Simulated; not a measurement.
Entries from a set of simulations; values are calculated unless marked as measured.

### How settings change the result for twisted graphene bilayer, 50.57° (148 atoms)

The cell holds 148 atoms: 148 C. Its edges and angles: a = 14.964 Å, b = 14.964 Å, c = 15.530 Å, α = 90.0°, β = 90.0°, γ = 120.0°. It derives from C (graphene). graphene (a = 2.46 A) under graphene (a = 2.46 A), bilayer, commensurate cell of 37 unit cells a layer, twist 50.57 deg; facing atoms 3.53 A apart; 12 A of vacuum; minimised with a classical potential. Regions: layer 1, 74 atoms (74 C); layer 2, 74 atoms (74 C). Vacuum lies along c.

```yaml
method: Kohn-Sham DFT, PBE+D3(BJ), PAW (set soft_2), plane waves (and 3 further levels or steps)
program: unnamed code
settings_of_one_run: cutoff 420 eV, 1×1×1 k-mesh, Gaussian occupations, smearing width 0.025 eV, threads 4, repeats 1×1×1
cost: 8 runs, 9.7 min in all on 4 threads of Intel Xeon Platinum 8488C (Sapphire Rapids), shared host (the runs of this entry)
notes: One k-point samples the zone, so gaps and level spacings can miss the band edges. The program’s warnings: structure snapped to symmetry. At 148 atoms the run with support functions low takes roughly 2.4 times the time of plane waves (whose run also made extra analyses, so the like-for-like ratio is larger), in 10 SCF cycles against 9. In the run with isolated slab (cell lengthened by the program): the potential stands 4.23 eV above the Fermi level over the upper face and 4.23 eV under the lower one, a reading of the work function. The Fermi level falls in a spacing of 2.7 eV between levels, so it is uncertain by that much. One k-point is far too coarse for the carbon or group-IV sheet, and it can put spurious forces of up to about 1 eV/Å on the sheet’s atoms. Beside vacuum, support functions can miss their usual error bounds without a warning. Only the Γ point is sampled in the main run, in a cell whose shortest periodic width is 13 Å.
free_energy_per_atom: -251.0686 eV/atom
r_m_s_force_component: 0.01519 eV/Å
potential_in_mid_vacuum_over_the_fermi_level: 4.227 eV
wall_time_of_the_8_dft_runs: 9.7 min
```

Among the changes of functional, dispersion, potentials or spin set against this reference, dispersion D4 moves the forces most, by 5.5 meV/Å r.m.s. Among numerical settings the shift of the forces runs from 0.16 meV/Å (cutoff 500 eV) to 5.9 meV/Å (k-mesh 2×2×1).

[Logs are printed without paths, hosts, clocks, repeated set-up lines and the standing remarks that a program may print on its own settings, such as how far it seeks lower states.]

[Hosts, paths, dates, database ids (printed as entryN), source tags and the programs' standing remarks are cut or masked in the printed files.]
